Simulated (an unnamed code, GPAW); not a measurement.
**Ballistic transport through graphene, current along armchair, 2 cells wide; one C replaced by Si, cheap and dear**

Aim: T(E), conductance and thermopower of graphene, current along armchair, 2 cells wide; one C replaced by Si, and what cheaper settings cost in accuracy.

Method: unnamed-code plane waves; Landauer transmission by layers, zero bias; PAW set soft_1, in the first sound run; inputs show where later runs differ, in GPAW 26.7.0 and the unnamed code.

This is a report of a sequence of runs, with most program output left out.

### Step 1. The starting structure

The cell holds 64 atoms: 63 C and 1 Si. Cell: a = 4.920 Å, b = 12.000 Å, c = 34.087 Å, α = 90.0°, β = 90.0°, γ = 90.0°. Regions: left lead, 24 atoms (24 C); channel, 16 atoms (15 C and 1 Si); right lead, 24 atoms (24 C). Vacuum lies along b. The structure is stacked along c, and the current runs across the ab planes.

### Step 2. Plane waves, PBE

Plane waves give the reference curve, free of the bias of atom-centred orbitals.

Input file input.yaml:

```yaml
crystal:
  lattice:
    - [4.92, 0.0, 0.0]
    - [0.0, 12.0, 0.0]
    - [0.0, 0.0, 34.086759893]
  atoms:
    - { symbol: C, position: [0.0, 0.5, 0.01041875] }
    - { symbol: C, position: [0.5, 0.5, 0.01041875] }
    - { symbol: C, position: [0.0, 0.5, 0.05208125] }
    - { symbol: C, position: [0.5, 0.5, 0.05208125] }
    - { symbol: C, position: [0.25, 0.5, 0.07291875] }
    - { symbol: C, position: [0.75, 0.5, 0.07291875] }
    - { symbol: C, position: [0.25, 0.5, 0.11458125] }
    - { symbol: C, position: [0.75, 0.5, 0.11458125] }
[... 52 atom lines left out ...]
    - { symbol: C, position: [0.25, 0.5, 0.94791875] }
    - { symbol: C, position: [0.75, 0.5, 0.94791875] }
    - { symbol: C, position: [0.25, 0.5, 0.98958125] }
    - { symbol: C, position: [0.75, 0.5, 0.98958125] }
kpoints:
  mp_grid: { grid: [9, 1, 2] }
hamiltonian:
  xc: pbe
  pseudopotentials: { kind: paw, paw: { folder: soft_1 } }
scf:
  occupations: { method: fermi_dirac, width: 0.1 }
output:
  transmission: { leads: [[0, 8]], e_range: [-0.5, 0.5], de: 0.025, kmesh: [24, 1] }
  write_potential: true
  write_density: true
  volumetric_format: npy
  elf: true
```

Launch:

```
dft run input.yaml --threads 4 --pin off --max-ram 12288MiB --backend cpu --events-out ev --progress --plain --runs-dir out
```

Run time: 1.7 h. Hardware: 4 threads of Arm Neoverse V1, shared host; peak memory 11 GiB.

Numbers from this step:

- free energy: -16433.3391 eV
- smearing term TS: 0.03340 eV
- symmetry operations: 4
- lead level: 0 eV from the Fermi level
- transmission at the Fermi level (one spin): 0.06917
- open channels of the lead at the Fermi level (one spin): 0.08333
- step of the potential along the lead: 4.6 meV
- offset of the lead: 0 Å
- filling of the lead less its bulk value, in size: 6.1 meV
- slowest decay of the lead: 0.0466 Å⁻¹
- conductance: 0.06700 G₀

One spin. Transmission, zone mean against energy, zero at the Fermi level:

energy (eV), transmission, zone mean and a bar from the least value:
```
   -0.500      0.209 ##############################
   -0.450      0.208 ##############################
   -0.400      0.207 ##############################
   -0.350      0.204 #############################
   -0.300      0.144 ################
   -0.250      0.070 
   -0.225      0.070 
   -0.175      0.070 
   -0.125      0.070 
   -0.075      0.070 
   -0.025      0.069 
    0.000      0.069 
    0.025      0.069 
    0.075      0.069 
    0.125      0.069 
    0.175      0.069 
    0.225      0.069 
    0.250      0.069 
    0.300      0.184 #########################
    0.350      0.199 ############################
    0.400      0.200 ############################
    0.450      0.200 ############################
    0.500      0.200 ############################
```

One spin. The open channels, zone mean by energy, zero at the Fermi level:

energy (eV), open channels, zone mean and a bar from the least value:
```
   -0.500      0.250 ##############################
   -0.475      0.250 ##############################
   -0.425      0.250 ##############################
   -0.400      0.250 ##############################
   -0.350      0.250 ##############################
   -0.325      0.250 ##############################
   -0.300      0.167 ###############
   -0.250      0.083 
   -0.225      0.083 
   -0.200      0.083 
   -0.150      0.083 
   -0.125      0.083 
   -0.075      0.083 
   -0.050      0.083 
   -0.025      0.083 
    0.000      0.083 
    0.025      0.083 
    0.050      0.083 
    0.075      0.083 
    0.125      0.083 
    0.150      0.083 
    0.200      0.083 
    0.225      0.083 
    0.250      0.083 
    0.300      0.250 ##############################
    0.325      0.250 ##############################
    0.350      0.250 ##############################
    0.400      0.250 ##############################
    0.425      0.250 ##############################
    0.475      0.250 ##############################
    0.500      0.250 ##############################
```

At 0.0000 eV from the Fermi level; k in fractions of b1, b2; points that symmetry leaves. k resolved, by row:

```
spin       k1  k2   weight  t_junction_0  channels_crystal_0
   -        0   0  0.04167             0                   0
   -  0.04167   0  0.08333             0                   0
   -  0.08333   0  0.08333             0                   0
   -    0.125   0  0.08333             0                   0
   -   0.1667   0  0.08333             0                   0
   -   0.2083   0  0.08333             0                   0
   -     0.25   0  0.08333             0                   0
   -   0.2917   0  0.08333             0                   0
   -   0.3333   0  0.08333          0.83                   1
   -    0.375   0  0.08333             0                   0
   -   0.4167   0  0.08333             0                   0
   -   0.4583   0  0.08333             0                   0
   -      0.5   0  0.04167             0                   0
```

Crystal 0, spin -, k parallel (0, 0); distinct values, listed up to 1.5 1/Å. The Im kz of the slowest decaying states by energy, zero at the Fermi level:

```
energy (eV)  decay 1 (Å⁻¹)  decay 2 (Å⁻¹)  decay 3 (Å⁻¹)  decay 4 (Å⁻¹)
     -0.500          0.222          0.424          0.484          0.484
     -0.450          0.222          0.427          0.483          0.483
     -0.400          0.222          0.430          0.481          0.481
     -0.350          0.222          0.433          0.479          0.479
     -0.300          0.222          0.436          0.477          0.477
     -0.250          0.221          0.439          0.475          0.475
     -0.200          0.221          0.442          0.472          0.472
     -0.150          0.220          0.445          0.470          0.470
     -0.100          0.219          0.448          0.467          0.467
     -0.050          0.218          0.450          0.463          0.463
      0.000          0.217          0.453          0.460          0.460
      0.050          0.216          0.456          0.456          0.456
      0.100          0.214          0.452          0.452          0.458
      0.150          0.213          0.448          0.448          0.461
      0.200          0.211          0.444          0.444          0.463
      0.250          0.209          0.439          0.439          0.466
      0.300          0.207          0.435          0.435          0.468
      0.350          0.205          0.430          0.430          0.470
      0.400          0.203          0.424          0.424          0.473
      0.450          0.200          0.419          0.419          0.475
      0.500          0.198          0.413          0.413          0.477
```

The electrostatic potential energy of an electron (with the applied field's), less the Fermi level, planar mean oscillates, so the rows of the table below give means over windows of 2.13 Å about each position, cut where the curve ends. Its first 14 maxima inside the range that stand out by 2 % of the span (Å: eV): 1.0: 2.96, 3.1: 2.95, 5.3: 2.95, 7.4: 2.95, 9.5: 2.94, 11.6: 2.94, 13.8: 2.93, 15.9: 2.46, 18.2: 2.82, 20.3: 2.90, 22.4: 2.93, 24.6: 2.94, 26.7: 2.95, 28.7: 2.95. Its first 14 minima: 2.1: 0.508, 4.3: 0.507, 6.4: 0.504, 8.5: 0.501, 10.7: 0.496, 12.8: 0.489, 14.9: 0.463, 17.0: -0.0685, 19.2: 0.409, 21.3: 0.465, 23.4: 0.489, 25.6: 0.501, 27.7: 0.506, 29.8: 0.509.

Table of electrostatic potential energy of an electron (with the applied field's), less the Fermi level, planar mean by z; means over each step:

z (Å), electrostatic potential energy of an electron (with the applied field's), less the Fermi level, planar mean (eV) and a bar from the least value:
```
     1.06       1.53 #########################
     3.19       1.52 #########################
     5.32       1.52 #########################
     7.46       1.52 #########################
     9.58       1.52 #########################
    11.71       1.51 ########################
    13.84       1.50 #######################
    15.97       1.14 
    18.11       1.30 ##########
    20.23       1.46 #####################
    22.36       1.50 ########################
    24.50       1.51 #########################
    26.62       1.52 #########################
    28.75       1.53 #########################
    30.89       1.53 ##########################
    33.02       1.59 ##############################
```

The valence density, planar mean oscillates, so the rows of the table below give means over windows of 2.13 Å about each position, cut where the curve ends. Its first 14 maxima inside the range that stand out by 2 % of the span (Å: e/Å³): 2.1: 0.183, 4.3: 0.183, 6.4: 0.183, 8.5: 0.183, 10.7: 0.183, 12.8: 0.183, 14.9: 0.183, 17.2: 0.179, 19.2: 0.183, 21.3: 0.183, 23.4: 0.183, 25.6: 0.183, 27.7: 0.183, 29.8: 0.183. Its first 14 minima: 1.1: 0.0865, 3.3: 0.0864, 5.4: 0.0864, 7.5: 0.0864, 9.7: 0.0864, 11.8: 0.0864, 13.9: 0.0865, 16.2: 0.0836, 18.2: 0.0875, 20.3: 0.0865, 22.4: 0.0865, 24.6: 0.0865, 26.7: 0.0865, 28.8: 0.0865.

The valence density, planar mean by z; means over each step:

```
z (Å)  valence density, planar mean (e/Å³)
 1.06                                0.127
 3.19                                0.127
 5.32                                0.127
 7.46                                0.127
 9.58                                0.127
11.71                                0.127
13.84                                0.127
15.97                                0.124
18.11                                0.131
20.23                                0.127
22.36                                0.127
24.50                                0.127
26.62                                0.127
28.75                                0.127
30.89                                0.127
33.02                                0.124
```

Electrostatic potential energy in the ca plane at fractional y = 0.500, with atoms of C and Si within 0.2 Å of it. With pseudopotentials it is smooth inside the atoms' cores, unlike the true potential.

Values in eV, 7 rows by 16 columns, each cell a mean:
```
-29 -24 -36 -12 -20 -31 -32 -19 -12 -36 -24 -28  -8 -33 -22 -35
-49  -4 -25 -44 -53 -10 -11 -53 -44 -24  -4 -50 -38 -40  -3 -35
-30 -17 -29 -18 -25 -22 -23 -25 -18 -28 -16 -30 -14 -31 -15 -31
-33 -39 -53  -6 -17 -48 -49 -17  -9 -52 -40 -32  -3 -43 -37 -47
-36  -9 -24 -29 -36 -14 -14 -36 -26 -26  -9 -37 -24 -33  -7 -30
-43  -5 -24 -37 -46 -11 -11 -45 -26 -24  -6 -43 -32 -36  -4 -32
-31 -35 -47  -7 -17 -43 -43 -17 -13 -48 -35 -30  -4 -39 -32 -43
```
Columns run along c (16.0 Å, from fractional 0.23 to 0.70 of the cell; values clipped at the 3rd and 97th percentile), rows up along a (4.9 Å). Atoms in or near the plane, at fractional coordinates: C at (0.24, 0.25), C at (0.24, 0.75), C at (0.26, 0.00), C at (0.26, 0.50), C at (0.30, 0.00), C at (0.30, 0.50), C at (0.32, 0.25), C at (0.32, 0.75), C at (0.36, 0.25), C at (0.36, 0.75), C at (0.39, 0.00), C at (0.39, 0.50), C at (0.43, 0.00), C at (0.43, 0.50) and more.

Valence density in the ca plane at fractional y = 0.500, with atoms of C and Si within 0.2 Å of it. It is the smooth field of the valence electrons, not physical close to the nuclei.

Ten even steps from '0' (0.2 e/Å³) to '9' (2.6 e/Å³), each cell a mean:
```
26765667410036665676300147665676200157655675
57631247632357521257532367421367522476311367
66410026666666300036666666200146666665100156
67410026666666300036666666200147666665100157
57631247632357521257532367421367422466322367
26765667410036665666300147665676200157655675
25667766300026677766200148777665200146677664
36743467521147643467421148743476311267533576
67510136754567410147763113310257644576200267
66410025677766300036795100100146677665100156
67510136754567410147763113310257644576200267
36743467521147643467421148743476311267533576
25677766300026677766200148777665100146677664
```
Columns run along c (16.0 Å, from fractional 0.23 to 0.70 of the cell), rows up along a (4.9 Å). Atoms in or near the plane, at fractional coordinates: C at (0.24, 0.25), C at (0.24, 0.75), C at (0.26, 0.00), C at (0.26, 0.50), C at (0.30, 0.00), C at (0.30, 0.50), C at (0.32, 0.25), C at (0.32, 0.75), C at (0.36, 0.25), C at (0.36, 0.75), C at (0.39, 0.00), C at (0.39, 0.50), C at (0.43, 0.00), C at (0.43, 0.50) and more.

ELF in the ca plane at fractional y = 0.500, with atoms of C and Si within 0.2 Å of it. It is the smooth field of the valence electrons, not physical close to the nuclei.

Ten even steps from '0' (0.05) to '9' (0.92), each cell a mean:
```
67448736730277359537620375279447611475388358
69954479856579854589756589754699656699644699
14630155149615620264169416510363188226400462
14630156249615620265169426610364188336400463
69854479855579854589755589755699655689644699
67448726731266359537621375278447611475388357
45139703620154059504510374169315400362188126
79757669843489657579753389766579633698566589
47842278558658731487478247742487477468522586
02520054049603510263079432210252089215300351
47842278558658731487478247742487477468522586
79757669853489657679753389766579733698566589
45039703520154059504510374069305400351198116
```
Columns run along c (16.0 Å, from fractional 0.23 to 0.70 of the cell), rows up along a (4.9 Å). Atoms in or near the plane, at fractional coordinates: C at (0.24, 0.25), C at (0.24, 0.75), C at (0.26, 0.00), C at (0.26, 0.50), C at (0.30, 0.00), C at (0.30, 0.50), C at (0.32, 0.25), C at (0.32, 0.75), C at (0.36, 0.25), C at (0.36, 0.75), C at (0.39, 0.00), C at (0.39, 0.50), C at (0.43, 0.00), C at (0.43, 0.50) and more.

The largest of the program's own error estimates on the conductance is 247 %. T at the Fermi level is 0.0692 of 0.0833 open channels a spin.

(Part 1 of 2 ends here.)

[Logs are printed without paths, hosts, clocks, repeated set-up lines and the standing remarks that a program may print on its own settings, such as how far it seeks lower states.]

[Hosts, paths, dates, database ids (printed as entryN), source tags and the programs' standing remarks are cut or masked in the printed files.]
